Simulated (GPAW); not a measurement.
# STM contrast on Bi2Te2Se quintuple layer monolayer, part 2 of 2

What would a tunnelling microscope show on Bi2Te2Se quintuple layer monolayer?

GPAW 26.7.0; GPAW, PAW setups; layer in a repeated cell with vacuum, relaxation of atoms and in-plane cell (the session's first sound run).

So far. Step 2 (Relaxation): The relaxation lowered the energy of the cell by 0.0915 eV (energies extrapolated to zero smearing; the optimiser's log prints free energies). The largest force left on a free atom is 0.019 eV/Å.

## Step 3: The slab's potential

With the geometry fixed, the planar mean of the potential gives the vacuum level on each side.

This step: GPAW, PAW setups; slab in vacuum (GPAW 26.7.0).

The cell differs from the one that the last finished run ended in (c 21.200 → 21.277 Å).

run.py reads:

```python
import json
import numpy as np
from ase import Atoms
from ase.dft.stm import STM
from gpaw import GPAW, PW

slab = Atoms(
    ['Te', 'Bi', 'Se', 'Bi', 'Te'],
    positions=[
        [-0.00000, 2.50264, 7.00000],
        [2.16735, 1.25133, 8.76712],
        [-0.00000, 0.00000, 10.63861],
        [-0.00000, 2.50264, 12.51010],
        [2.16735, 1.25133, 14.27722]],
    cell=[[4.33471, -0.0, 0.0], [-2.16735, 3.75397, 0.0], [0.0, 0.0, 21.2772]],
    pbc=[True, True, False])

slab.calc = GPAW(mode=PW(400), xc='PBE', kpts={'size': (9, 9, 1), 'gamma': True},
                 occupations={'name': 'fermi-dirac', 'width': 0.05}, nbands='160%',
                 convergence={'density': 1e-05}, maxiter=200,
                 poissonsolver={'dipolelayer': 'xy'},
                 symmetry={'tolerance': 1e-3}, txt='slab.txt')
result = {}
energy = slab.get_potential_energy()
fermi = slab.calc.get_fermi_level()
v = slab.calc.get_electrostatic_potential().mean((0, 1)) - fermi
n = slab.calc.get_pseudo_density().mean((0, 1))
L = slab.cell[2, 2]
z = np.arange(len(v)) * L / len(v)
low, high = slab.positions[:, 2].min(), slab.positions[:, 2].max()
below, above = np.interp([low - 4.8, high + 4.8], z, v)
slopes = [np.interp(x, z, np.gradient(v, z)) for x in (low - 4.8, high + 4.8)]
eps = np.array([[slab.calc.get_eigenvalues(k, s) for k in range(len(slab.calc.get_ibz_k_points()))]
                for s in range(slab.calc.get_number_of_spins())]) - fermi
top, bottom = eps[eps < 0].max(), eps[eps > 0].min()
dipole = slab.get_dipole_moment()[2]
print(f'energy {energy:.4f} eV, Fermi level {fermi:.4f} eV, dipole {dipole:.5f} e A')
print(f'potential 4.8 A off the faces, from the Fermi level: lower {below:.4f} eV, upper {above:.4f} eV')
print(f'slope of the potential there: lower {slopes[0]:.5f}, upper {slopes[1]:.5f} eV/A')
print(f'nearest levels on the mesh: {top:.4f} and {bottom:.4f} eV')
print('magnetic moment', round(slab.get_magnetic_moment(), 3))
result.update(energy=energy, fermi=fermi, dipole=dipole, below=below, above=above, slopes=slopes, edges=[top, bottom],
              z=z.tolist(), v=v.tolist(), n=n.tolist(), positions=slab.positions.tolist(),
              forces=slab.get_forces(apply_constraint=False).tolist(), moments=slab.get_magnetic_moments().tolist())

# Images need the states of the whole zone, up to time reversal
slab.calc = slab.calc.fixed_density(symmetry={'point_group': False}, txt='states.txt', nbands='280%',
                                    convergence={'bands': 'CBM+2.3'})
stm = STM(slab)
result['stm'] = []
for bias in [-1.5, 2.0]:
    height = high + 3.0
    current = stm.get_averaged_current(bias, height)
    x, y, h = stm.scan(bias, current)
    i, f = divmod(height / L * stm.ldos.shape[2], 1)
    I = abs((1 - f) * stm.ldos[:, :, int(i)] + f * stm.ldos[:, :, int(i) + 1])
    print(f'bias {bias} V: mean current at 3.0 A {current:.4e}, corrugation {np.ptp(h):.4f} A')
    result['stm'].append(dict(bias=bias, current=current, h=(h - high).tolist(), I=I.tolist()))
json.dump(result, open('result.json', 'w'))
```

Run with:

```sh
$ OMP_NUM_THREADS=1 OPENBLAS_NUM_THREADS=1 python run.py
```

Log:

```text
energy -20.6132 eV, Fermi level 0.0023 eV, dipole -0.00004 e A
potential 4.8 A off the faces, from the Fermi level: lower 4.9841 eV, upper 4.9796 eV
slope of the potential there: lower -0.00015, upper 0.00015 eV/A
nearest levels on the mesh: -0.5213 and 0.3685 eV
magnetic moment 0.0
bias -1.5 V: mean current at 3.0 A 1.1975e-04, corrugation 0.7142 A
bias 2.0 V: mean current at 3.0 A 1.7812e-04, corrugation 0.4942 A
```

Elapsed: 84 s, on 1 thread of AMD EPYC 9B45 (Zen 5), shared host; peak memory 0.67 GiB.

This step gave:

| Quantity | Value |
| --- | --- |
| dipole along the normal | -4.04e-5 e·Å |
| levels nearest the Fermi level on the mesh | -0.5213, 0.3685 eV from the Fermi level |
| upper work function | 4.980 eV |
| lower work function | 4.984 eV |
| corrugation -1.5 | 0.7142 Å |
| corrugation 2 | 0.4942 Å |
| upper ionisation energy | 5.501 eV |

The electrostatic potential energy of an electron (without an applied field's), less the Fermi level, planar mean oscillates, so the rows of the table below give means over windows of 1.91 Å about each position, cut where the curve ends. Its maxima inside the range that stand out by 2 % of the span (Å: eV): 7.9: -3.12, 9.8: -0.702, 11.5: -0.703, 13.4: -3.13. Its minima: 7.0: -12.4, 8.7: -13.2, 10.6: -10.2, 12.6: -13.2, 14.3: -12.4.

The electrostatic potential energy of an electron (without an applied field's), less the Fermi level, planar mean by z; means over each step:

```
z (Å)  electrostatic potential energy of an electron (without an applied field's), less the Fermi level, planar mean (eV)
 0.95                                                                                                                4.98
 2.86                                                                                                                4.98
 4.77                                                                                                                4.74
 6.68                                                                                                               -5.03
 8.59                                                                                                               -7.43
10.50                                                                                                               -4.34
12.41                                                                                                               -7.10
14.32                                                                                                               -5.95
16.23                                                                                                                4.47
18.14                                                                                                                4.98
20.05                                                                                                                4.98
```

Pseudo valence density, planar mean against z:

```
z (Å)  pseudo valence density, planar mean (e/Å³)
  3.0                                      3.0e-5
  3.5                                      1.1e-4
  4.0                                      4.5e-4
  4.5                                     0.00182
  5.0                                     0.00753
  5.5                                      0.0293
  6.0                                       0.102
  6.5                                       0.195
  7.0                                      0.0851
  7.5                                       0.249
  8.0                                       0.278
  8.5                                       0.665
  9.0                                       0.696
  9.5                                       0.245
 10.0                                       0.236
 10.5                                       0.187
 11.0                                       0.248
 11.5                                       0.211
 12.0                                       0.366
 12.5                                       0.873
 13.0                                       0.397
 13.5                                       0.263
 14.0                                       0.177
 14.5                                       0.131
 15.0                                       0.170
 15.5                                      0.0602
 16.0                                      0.0160
 16.5                                     0.00404
 17.0                                      9.7e-4
 17.5                                      2.4e-4
 18.0                                      6.1e-5
```

Tip height over the top atom over a1 and a2. Sample bias -1.5 V, constant current at the mean current 3.0 Å over the top atom.

Ten even steps from '0' (2.59 Å) to '9' (3.31 Å):
```
00112344555544321100
11112333444333211110
11122222332222211111
32222111111122223333
43321110011123344444
44321100011234455555
54321000012345666666
65431000134566777776
65431111345677888877
65421112456788999887
65321123567889999887
64322234678899999887
54322345678999999876
43222346789999999876
42112456789999998765
31113456789999987654
11113456788888876543
10113456778887765431
00013456677776654310
00113445666665443110
```
Columns: a1 from 0 to 0.95; rows upwards: a2 from 0 to 0.95.

Local density of states summed over the bias window over a1 and a2. Sample bias -1.5 V, constant height 3.0 Å over the top atom.

Values in units of 1e-4 arbitrary, 12 rows by 16 columns, each cell a mean:
```
0.5 0.6 0.6 0.7 0.8 0.9 1.0 1.0 1.0 1.0 0.9 0.8 0.7 0.6 0.6 0.5
0.7 0.7 0.7 0.7 0.7 0.7 0.8 0.8 0.8 0.7 0.7 0.7 0.7 0.7 0.7 0.7
0.8 0.8 0.7 0.7 0.6 0.6 0.6 0.6 0.6 0.7 0.7 0.8 0.8 0.9 0.9 0.9
1.1 0.9 0.8 0.7 0.6 0.5 0.5 0.6 0.7 0.8 1.0 1.1 1.3 1.3 1.3 1.2
1.2 1.0 0.8 0.7 0.6 0.6 0.6 0.7 1.0 1.2 1.4 1.6 1.8 1.8 1.7 1.5
1.3 1.0 0.8 0.7 0.6 0.6 0.8 1.0 1.3 1.7 2.0 2.2 2.3 2.2 2.0 1.7
1.3 1.0 0.8 0.7 0.7 0.8 1.1 1.4 1.9 2.3 2.6 2.7 2.7 2.5 2.1 1.7
1.1 0.9 0.7 0.7 0.8 1.0 1.4 1.8 2.3 2.6 2.9 2.9 2.7 2.4 2.0 1.5
0.9 0.7 0.7 0.7 0.9 1.2 1.6 2.0 2.5 2.7 2.8 2.8 2.5 2.1 1.6 1.3
0.7 0.6 0.6 0.8 1.0 1.3 1.7 2.0 2.3 2.5 2.4 2.3 1.9 1.5 1.2 0.9
0.6 0.6 0.6 0.8 1.0 1.3 1.5 1.8 2.0 2.0 1.9 1.7 1.4 1.1 0.9 0.7
0.5 0.5 0.6 0.8 0.9 1.1 1.3 1.4 1.5 1.5 1.3 1.2 1.0 0.8 0.6 0.5
```
Columns: a1 from 0 to 0.95; rows upwards: a2 from 0 to 0.95.

Tip height over the top atom over a1 and a2. Sample bias 2 V, constant current at the mean current 3.0 Å over the top atom.

Values in Å, 12 rows by 16 columns, each cell a mean:
```
2.92 2.92 2.93 2.93 2.93 2.93 2.93 2.94 2.94 2.94 2.93 2.93 2.93 2.93 2.92 2.92
2.94 2.93 2.91 2.89 2.87 2.85 2.84 2.84 2.85 2.87 2.89 2.91 2.93 2.94 2.95 2.95
2.96 2.93 2.89 2.85 2.79 2.76 2.74 2.75 2.80 2.84 2.89 2.93 2.96 2.98 2.99 2.99
2.99 2.93 2.87 2.80 2.73 2.70 2.70 2.75 2.83 2.90 2.95 3.00 3.04 3.06 3.05 3.03
3.00 2.94 2.87 2.79 2.72 2.72 2.76 2.83 2.91 2.98 3.04 3.08 3.10 3.11 3.09 3.06
3.01 2.94 2.87 2.80 2.77 2.79 2.85 2.93 3.01 3.07 3.11 3.14 3.15 3.14 3.12 3.08
3.01 2.94 2.88 2.84 2.85 2.90 2.96 3.03 3.10 3.13 3.16 3.17 3.17 3.15 3.12 3.08
2.99 2.93 2.90 2.89 2.92 2.97 3.03 3.09 3.14 3.16 3.18 3.18 3.17 3.15 3.11 3.07
2.97 2.93 2.92 2.93 2.97 3.03 3.08 3.12 3.15 3.17 3.18 3.17 3.16 3.13 3.09 3.04
2.94 2.93 2.93 2.95 3.01 3.06 3.10 3.13 3.14 3.15 3.15 3.14 3.12 3.08 3.04 2.99
2.93 2.92 2.94 2.97 3.01 3.05 3.08 3.10 3.11 3.11 3.10 3.09 3.06 3.03 2.99 2.95
2.91 2.92 2.94 2.96 2.99 3.01 3.03 3.04 3.04 3.04 3.03 3.01 2.99 2.96 2.94 2.92
```
Columns: a1 from 0 to 0.95; rows upwards: a2 from 0 to 0.95.

Local density of states summed over the bias window over a1 and a2. Sample bias 2 V, constant height 3.0 Å over the top atom.

Ten even steps from '0' (1.07 × 1e-4 arbitrary) to '9' (2.72 × 1e-4 arbitrary):
```
22233333333333333222
22222222222222222222
33222111111112223333
33221110001112233333
33211000000112334444
43211000001123445554
43210000001234556655
43210000012345667665
43210000123456777765
43211011234577888775
43211112345788998875
43211123457899999875
43222234567899998765
43222345678999998765
33223345678999987654
33233456778898877654
32233456677887766543
22233455667776655433
22233445555555544332
22233344444444433322
```
Columns: a1 from 0 to 0.95; rows upwards: a2 from 0 to 0.95.

The layer is gapped, so the Fermi level lies somewhere inside the gap, set by smearing and numerics, and these work functions are no property of the material; the band edges below the vacuum level are. The potential is flat to 1.5e-4 eV/Å where it is read, so the vacuum is wide enough.

## Step 4: Summary of results

| Item | Value |
| --- | --- |
| work function, both faces (Fermi level placed in the gap by the smearing) | 4.98 eV |
| ionisation energy from the upper face (highest filled level on the mesh) | 5.50 eV |
| electron affinity from the upper face (lowest empty Kohn-Sham level on the mesh) | 4.61 eV |
| dipole along the normal | -4.0e-5 e Å, near the numerical noise |
| corrugation at -1.5 V | 0.714 Å |
| corrugation at 2 V | 0.494 Å |

In words: The corrugation at constant current is largest at -1.5 V, where the tip height varies by 0.71 Å over the cell. Negative sample bias images filled states, positive bias empty ones. The levels nearest the Fermi level on the mesh lie 0.890 eV apart, so the slab is gapped there: the smearing puts the Fermi level inside the gap, and from either face the ionisation energy is the work function plus 0.52 eV. Both are Kohn-Sham levels on the mesh, and semilocal gaps are too small, so the affinity tends to come out too large and the ionisation energy too small. The images are of Tersoff-Hamann type: an s-wave tip, no tip-sample forces, heights closer than in a microscope. With elements this heavy, spin-orbit coupling can move band edges by tenths of an eV. Biases count from a Fermi level whose place in the gap is arbitrary, so only their reach past the band edges has a meaning. The layer's cell and atoms come from the relaxation; spin-orbit coupling and temperature are left out.

[Logs are printed without paths, hosts, clocks, repeated set-up lines and the standing remarks that a program may print on its own settings, such as how far it seeks lower states.]

[Hosts, paths, dates, database ids (printed as entryN), source tags and the programs' standing remarks are cut or masked in the printed files.]
